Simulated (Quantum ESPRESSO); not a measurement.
# Band extrema and thermoelectric coefficients of GaAs (4H polytype, cell built by hand), part 2 of 6

Aim: where do the bands of GaAs (4H polytype, cell built by hand) have their extrema, how heavy are electrons and holes, and what Seebeck coefficient follows?

Quantum ESPRESSO 7.5; DFT PBEsol, scalar-relativistic, plane waves, GBRV ultrasoft pseudopotentials.

So far, gap on the ground-state mesh (eV): step 2 (a first look on a coarse mesh) 0.465.

**3. Relaxation**

Gaps and masses hang on the geometry, which is therefore relaxed at this level first.

File relax.in:

```
 &control
    calculation='vc-relax',
    prefix='x',
    outdir='./tmp',
    pseudo_dir='./pseudo',
    tprnfor=.true.,
    tstress=.true.,
    forc_conv_thr=2.0d-05,
    etot_conv_thr=1.0d-07,
    nstep=40,
 /
 &system
    ibrav=0,
    nat=8,
    ntyp=2,
    ecutwfc=45.0,
    ecutrho=270.0,
    occupations='fixed',
    nbnd=50,
 /
 &electrons
    conv_thr=1.0d-11,
    mixing_beta=0.7,
    electron_maxstep=100,
 /
 &ions
 /
 &cell
    press_conv_thr=0.1,
 /
ATOMIC_SPECIES
 Ga     69.7230  Ga.upf
 As     74.9216  As.upf
CELL_PARAMETERS angstrom
     3.998000000    0.000000000    0.000000000
    -1.999000000    3.462370000    0.000000000
     0.000000000    0.000000000   13.057413000
ATOMIC_POSITIONS crystal
 Ga     0.666667000   0.333333000   0.000000000
 Ga     0.000000000   0.000000000   0.250000000
 Ga     0.333333000   0.666667000   0.500000000
 Ga     0.000000000   0.000000000   0.750000000
 As     0.666667000   0.333333000   0.187500000
 As     0.000000000   0.000000000   0.437500000
 As     0.333333000   0.666667000   0.687500000
 As     0.000000000   0.000000000   0.937500000
K_POINTS automatic
 9 9 4 0 0 0
```

Launch:

```
OMP_NUM_THREADS=1 mpirun -n 4 pw.x -nk 4 -in relax.in > relax.out
```

Output:

```text
[banner, memory and clock lines left out]
Program PWSCF v.7.5

     Message from routine setup:
     using ibrav=0 with symmetry is DISCOURAGED, use correct ibrav instead

     G-vector sticks info

     bravais-lattice index     =            0
     lattice parameter (alat)  =       7.5551  a.u.
     unit-cell volume          =    1219.7477 (a.u.)^3
     number of atoms/cell      =            8
     number of atomic types    =            2
     number of electrons       =        96.00
     number of Kohn-Sham states=           50
     kinetic-energy cutoff     =      45.0000  Ry
     charge density cutoff     =     270.0000  Ry
     scf convergence threshold =      1.0E-11
     mixing beta               =       0.7000
     number of iterations used =            8  plain     mixing
     energy convergence thresh.=      1.0E-07
     force convergence thresh. =      2.0E-05
     press convergence thresh. =      1.0E-01
     Exchange-correlation= SLA  PW   PSX  PSC
                           (   1   4  10   8   0   0   0)
     nstep                     =           40

     celldm(1)=   7.555125  celldm(2)=   0.000000  celldm(3)=   0.000000
     celldm(4)=   0.000000  celldm(5)=   0.000000  celldm(6)=   0.000000

     crystal axes: (cart. coord. in units of alat)
               a(1) = (   1.000000   0.000000   0.000000 )
               a(2) = (  -0.500000   0.866026   0.000000 )
               a(3) = (   0.000000   0.000000   3.265986 )

     reciprocal axes: (cart. coord. in units 2 pi/alat)
               b(1) = (  1.000000  0.577350 -0.000000 )
               b(2) = (  0.000000  1.154700  0.000000 )
               b(3) = (  0.000000 -0.000000  0.306186 )

     PseudoPot. # 1 for Ga read from file:
     ./pseudo/Ga.upf
     Pseudo is Ultrasoft + core correction, Zval = 19.0
     Using radial grid of  871 points,  6 beta functions with:
                l(1) =   0
                l(2) =   0
                l(3) =   1
                l(4) =   1
                l(5) =   2
                l(6) =   2
     Q(r) pseudized with  8 coefficients,  rinner =    1.250   1.250   1.250
                                                       1.250   1.250

     PseudoPot. # 2 for As read from file:
     ./pseudo/As.upf
     Pseudo is Ultrasoft + core correction, Zval =  5.0
     Using radial grid of  875 points,  6 beta functions with:
                l(1) =   0
                l(2) =   0
                l(3) =   1
                l(4) =   1
                l(5) =   2
                l(6) =   2
     Q(r) pseudized with  8 coefficients,  rinner =    1.300   1.300   1.300
                                                       1.300   1.300

     atomic species   valence    mass     pseudopotential
     Ga               19.00    69.72300     Ga( 1.00)
     As                5.00    74.92160     As( 1.00)

     12 Sym. Ops. (no inversion) found ( 6 have fractional translation)

   Cartesian axes

     site n.     atom                  positions (alat units)
         1        Ga     tau(   1) = (   0.5000005   0.2886749   0.0000000  )
         2        Ga     tau(   2) = (   0.0000000   0.0000000   0.8164966  )
         3        Ga     tau(   3) = (  -0.0000005   0.5773506   1.6329931  )
         4        Ga     tau(   4) = (   0.0000000   0.0000000   2.4494897  )
         5        As     tau(   5) = (   0.5000005   0.2886749   0.6123724  )
         6        As     tau(   6) = (   0.0000000   0.0000000   1.4288690  )
         7        As     tau(   7) = (  -0.0000005   0.5773506   2.2453655  )
         8        As     tau(   8) = (   0.0000000   0.0000000   3.0618621  )

     number of k points=    36
                       cart. coord. in units 2pi/alat
        k(    1) = (   0.0000000   0.0000000   0.0000000), wk =   0.0061728
        k(    2) = (   0.0000000   0.0000000   0.0765466), wk =   0.0123457
        k(    3) = (   0.0000000   0.0000000  -0.1530931), wk =   0.0061728
        k(    4) = (   0.0000000   0.1283000   0.0000000), wk =   0.0370370
        k(    5) = (   0.0000000   0.1283000   0.0765466), wk =   0.0740741
        k(    6) = (   0.0000000   0.1283000  -0.1530931), wk =   0.0370370
        k(    7) = (   0.0000000   0.2566001   0.0000000), wk =   0.0370370
        k(    8) = (   0.0000000   0.2566001   0.0765466), wk =   0.0740741
        k(    9) = (   0.0000000   0.2566001  -0.1530931), wk =   0.0370370
        k(   10) = (   0.0000000   0.3849001   0.0000000), wk =   0.0370370
        k(   11) = (   0.0000000   0.3849001   0.0765466), wk =   0.0740741
        k(   12) = (   0.0000000   0.3849001  -0.1530931), wk =   0.0370370
        k(   13) = (   0.0000000   0.5132002   0.0000000), wk =   0.0370370
        k(   14) = (   0.0000000   0.5132002   0.0765466), wk =   0.0740741
        k(   15) = (   0.0000000   0.5132002  -0.1530931), wk =   0.0370370
        k(   16) = (   0.1111111   0.1924501   0.0000000), wk =   0.0370370
[...]
Dense  grid:    91401 G-vectors     FFT dimensions: (  40,  40, 144)

     Smooth grid:    49719 G-vectors     FFT dimensions: (  36,  36, 108)

     Initial potential from superposition of free atoms

     starting charge      91.9991, renormalised to      96.0000
     Starting wfcs are   64 randomized atomic wfcs

     per-process dynamical memory:   113.5 Mb

     Self-consistent Calculation

     iteration #  1     ecut=    45.00 Ry     beta= 0.70
     Davidson diagonalization with overlap
     ethr =  1.00E-02,  avg # of iterations =  3.1

     total energy              =   -1803.55383619 Ry
     estimated scf accuracy    <      25.56235482 Ry

     iteration #  2     ecut=    45.00 Ry     beta= 0.70
     Davidson diagonalization with overlap
     ethr =  1.00E-02,  avg # of iterations =  3.0

     total energy              =   -1817.33342656 Ry
     estimated scf accuracy    <      24.49433234 Ry

     iteration #  3     ecut=    45.00 Ry     beta= 0.70
     Davidson diagonalization with overlap
     ethr =  1.00E-02,  avg # of iterations =  2.3

     total energy              =   -1819.97821592 Ry
     estimated scf accuracy    <       1.57215390 Ry

     iteration #  4     ecut=    45.00 Ry     beta= 0.70
     Davidson diagonalization with overlap
     ethr =  1.64E-03,  avg # of iterations =  2.9

     total energy              =   -1820.02544235 Ry
     estimated scf accuracy    <       0.25920931 Ry

     iteration #  5     ecut=    45.00 Ry     beta= 0.70
     Davidson diagonalization with overlap
     ethr =  2.70E-04,  avg # of iterations =  2.9

     total energy              =   -1820.07849250 Ry
     estimated scf accuracy    <       0.00462019 Ry

[...]
2        Ga     tau(   2) = (  -0.0000000  -0.0000000   0.8203204  )
         3        Ga     tau(   3) = (  -0.0000005   0.5765300   1.6378222  )
         4        Ga     tau(   4) = (   0.0000000  -0.0000000   2.4585465  )
         5        As     tau(   5) = (   0.4992898   0.2882646   0.6151927  )
         6        As     tau(   6) = (   0.0000000  -0.0000000   1.4317863  )
         7        As     tau(   7) = (  -0.0000005   0.5765300   2.2534188  )
         8        As     tau(   8) = (   0.0000000   0.0000000   3.0700124  )

     number of k points=    36
                       cart. coord. in units 2pi/alat
[...]
k(   29) = (   0.2225385   0.3854480   0.0763020), wk =   0.0740741
        k(   30) = (   0.2225385   0.3854480  -0.1526041), wk =   0.0370370
        k(   31) = (   0.2225385   0.5139307  -0.0000000), wk =   0.0740741
        k(   32) = (   0.2225385   0.5139307   0.0763020), wk =   0.1481481
        k(   33) = (   0.2225385   0.5139307  -0.1526041), wk =   0.0740741
        k(   34) = (   0.3338078   0.5781720  -0.0000000), wk =   0.0123457
        k(   35) = (   0.3338078   0.5781720   0.0763020), wk =   0.0246914
        k(   36) = (   0.3338078   0.5781720  -0.1526041), wk =   0.0123457

     Dense  grid:    91437 G-vectors     FFT dimensions: (  40,  40, 144)

     Smooth grid:    49659 G-vectors     FFT dimensions: (  36,  36, 108)

     Initial potential from superposition of free atoms

     starting charge      91.9991, renormalised to      96.0000
     Starting wfcs are   64 randomized atomic wfcs

     per-process dynamical memory:   121.9 Mb

     Self-consistent Calculation

[...]
c_bands:  1 eigenvalues not converged
     c_bands:  2 eigenvalues not converged
     c_bands:  1 eigenvalues not converged
     c_bands:  2 eigenvalues not converged
     c_bands:  2 eigenvalues not converged
     c_bands:  1 eigenvalues not converged
     c_bands:  2 eigenvalues not converged
[...]
total energy              =   -1820.08246842 Ry
[...]
iteration # 11     ecut=    45.00 Ry     beta= 0.70
     Davidson diagonalization with overlap
     ethr =  1.47E-09,  avg # of iterations =  5.9

     total energy              =   -1820.08247018 Ry
     estimated scf accuracy    <       0.00000003 Ry

     iteration # 12     ecut=    45.00 Ry     beta= 0.70
     Davidson diagonalization with overlap
     ethr =  3.30E-11,  avg # of iterations =  5.5

     total energy              =   -1820.08247019 Ry
     estimated scf accuracy    <       0.00000002 Ry

     iteration # 13     ecut=    45.00 Ry     beta= 0.70
     Davidson diagonalization with overlap
     ethr =  1.96E-11,  avg # of iterations =  3.3

     total energy              =   -1820.08247020 Ry
     estimated scf accuracy    <          6.9E-09 Ry

     iteration # 14     ecut=    45.00 Ry     beta= 0.70
     Davidson diagonalization with overlap
     ethr =  7.21E-12,  avg # of iterations =  2.0

     total energy              =   -1820.08247020 Ry
     estimated scf accuracy    <          9.2E-10 Ry

     iteration # 15     ecut=    45.00 Ry     beta= 0.70
     Davidson diagonalization with overlap
     ethr =  9.63E-13,  avg # of iterations =  3.6

     total energy              =   -1820.08247020 Ry
     estimated scf accuracy    <          5.6E-11 Ry

     iteration # 16     ecut=    45.00 Ry     beta= 0.70
     Davidson diagonalization with overlap
     ethr =  1.00E-13,  avg # of iterations =  4.5

     total energy              =   -1820.08247020 Ry
     estimated scf accuracy    <          1.7E-11 Ry

     iteration # 17     ecut=    45.00 Ry     beta= 0.70
     Davidson diagonalization with overlap
     ethr =  1.00E-13,  avg # of iterations =  1.8

     total energy              =   -1820.08247020 Ry
     estimated scf accuracy    <          5.9E-13 Ry

     iteration # 18     ecut=    45.00 Ry     beta= 0.70
     Davidson diagonalization with overlap
     ethr =  1.00E-13,  avg # of iterations =  1.0

     End of self-consistent calculation

[...]
k =-0.0000-0.0000 0.0763 (  6137 PWs)   bands (ev):

[...]
k = 0.0000 0.5139 0.0763 (  6234 PWs)   bands (ev):

[...]
k = 0.1113 0.1927 0.0763 (  6193 PWs)   bands (ev):

[...]
k = 0.1113 0.3212 0.0763 (  6227 PWs)   bands (ev):

[...]
k = 0.1113 0.4497 0.0763 (  6231 PWs)   bands (ev):

[...]
k = 0.1113 0.5782-0.0000 (  6232 PWs)   bands (ev):

[...]
k = 0.1113 0.5782 0.0763 (  6224 PWs)   bands (ev):

[...]
k = 0.1113 0.5782-0.1526 (  6228 PWs)   bands (ev):

[...]
k = 0.2225 0.3854-0.0000 (  6242 PWs)   bands (ev):

[...]
k = 0.2225 0.3854 0.0763 (  6240 PWs)   bands (ev):

[...]
9.4143   9.9581

          k = 0.2225 0.3854-0.1526 (  6226 PWs)   bands (ev):

[...]
9.5147   9.5148

          k = 0.2225 0.5139-0.0000 (  6222 PWs)   bands (ev):

[...]
9.0979   9.5804

          k = 0.2225 0.5139 0.0763 (  6229 PWs)   bands (ev):

[...]
9.3653   9.4796

          k = 0.2225 0.5139-0.1526 (  6230 PWs)   bands (ev):

[...]
9.4850   9.4850

          k = 0.3338 0.5782-0.0000 (  6222 PWs)   bands (ev):

[...]
9.2849  10.0709

          k = 0.3338 0.5782 0.0763 (  6240 PWs)   bands (ev):

[...]
-3.3007  -3.2648  -3.2598  -3.2597   0.5065   0.6446   0.6446   0.8309
     2.9412   2.9412   3.7185   3.7185   4.2960   4.9672   4.9672   5.2413
     9.5452   9.5452

          k = 0.3338 0.5782-0.1526 (  6222 PWs)   bands (ev):

   -86.9815 -86.9815 -86.9814 -86.9814 -86.9810 -86.9810 -86.9808 -86.9808
   -86.9793 -86.9793 -86.9793 -86.9793  -7.6909  -7.6909  -7.6872  -7.6872
    -7.5684  -7.5684  -7.5583  -7.5583  -7.5579  -7.5579  -7.5508  -7.5508
    -7.5209  -7.5209  -7.5156  -7.5156  -7.5146  -7.5146  -7.5067  -7.5066
    -3.2830  -3.2829  -3.2597  -3.2597   0.6429   0.6429   0.6585   0.6585
     3.0089   3.0089   3.5860   3.5860   4.7409   4.7409   5.0673   5.0673
     9.2865   9.2866

     highest occupied, lowest unoccupied level (ev):     7.1967    7.6487

!    total energy              =   -1820.08247020 Ry
     estimated scf accuracy    <          7.2E-14 Ry

     The total energy is the sum of the following terms:
     one-electron contribution =   -1629.16627859 Ry
     hartree contribution      =     845.54442994 Ry
     xc contribution           =    -317.23429315 Ry
     ewald contribution        =    -719.22632840 Ry

     convergence has been achieved in  18 iterations

     Forces acting on atoms (cartesian axes, Ry/au):

     atom    1 type  1   force =     0.00000000    0.00000000   -0.00001399
     atom    2 type  1   force =    -0.00000000   -0.00000000    0.00000055
     atom    3 type  1   force =     0.00000000   -0.00000000   -0.00001399
     atom    4 type  1   force =    -0.00000000   -0.00000000    0.00000055
     atom    5 type  2   force =     0.00000000   -0.00000000    0.00000638
     atom    6 type  2   force =    -0.00000000   -0.00000000    0.00000707
     atom    7 type  2   force =    -0.00000000    0.00000000    0.00000638
     atom    8 type  2   force =     0.00000000    0.00000000    0.00000707

     Total force =     0.000024     Total SCF correction =     0.000001

     Computing stress (Cartesian axis) and pressure

          total   stress  (Ry/bohr**3)                   (kbar)     P=        0.01
  -0.00000020   0.00000000  -0.00000000           -0.03        0.00       -0.00
  -0.00000000  -0.00000020  -0.00000000           -0.00       -0.03       -0.00
  -0.00000000  -0.00000000   0.00000063           -0.00       -0.00        0.09

     XML data file, charge density, pseudopotentials, collected wavefunctions
```

Run time: 13 min. Hardware: 4 MPI ranks of Arm Neoverse V2, shared host; peak memory 0.25 GiB; 52 min of CPU time.

Step by step:

```csv
step,energy less that of the first step (eV),largest force (eV/Å),volume (Å³)
1,0.0000,0.0837,180.75
2,-0.0010,0.0548,180.78
3,-0.0018,0.0312,180.81
4,-0.0020,0.0180,180.83
5,-0.0020,0.0162,180.83
6,-0.0021,0.0061,180.82
7,-0.0021,0.0048,180.81
8,-0.0021,0.0016,180.81
9,-0.0021,0.0006,180.81
10,-0.0021,0.0004,180.81
11,-0.0024,0.0004,180.81
```

```csv
"conventional cell, symmetrised",before,after,change
a (Å),3.998,3.992,-0.1 %
b (Å),3.998,3.992,-0.1 %
c (Å),13.057,13.099,+0.3 %
volume (Å³/atom),22.59,22.60,+0.0 %
```

Final coordinates:

```cif
data_structure
_symmetry_space_group_name_H-M 'P 1'
_symmetry_Int_Tables_number 1
_cell_length_a 3.9923
_cell_length_b 3.9923
_cell_length_c 13.0993
_cell_angle_alpha 90.000
_cell_angle_beta 90.000
_cell_angle_gamma 120.000
_cell_volume 180.81
loop_
_atom_site_label
_atom_site_type_symbol
_atom_site_fract_x
_atom_site_fract_y
_atom_site_fract_z
_atom_site_occupancy
Ga1 Ga 0.66667 0.33333 0.99988 1
Ga2 Ga 0.00000 0.00000 0.25037 1
Ga3 Ga 0.33333 0.66667 0.49988 1
Ga4 Ga 0.00000 0.00000 0.75037 1
As5 As 0.66667 0.33333 0.18776 1
As6 As 0.00000 0.00000 0.43699 1
As7 As 0.33333 0.66667 0.68776 1
As8 As 0.00000 0.00000 0.93699 1
```

Numbers from this step:

- free energy: -24763.4835 eV
- energy per atom: -3095.4354 eV
- volume per atom: 22.60 Å³
- pressure: 1.00e-3 GPa
- gap on the ground-state mesh: 0.4520 eV

The relaxation ends with a largest force of 3.6e-4 eV/Å.

[end of part 2 of 6]

[Launcher and loader lines and one remark on files are left out of these logs.]

[Logs are printed without paths, hosts, clocks, repeated set-up lines and the standing remarks that a program may print on its own settings, such as how far it seeks lower states.]

[Hosts, paths, dates, database ids (printed as entryN), source tags and the programs' standing remarks are cut or masked in the printed files.]
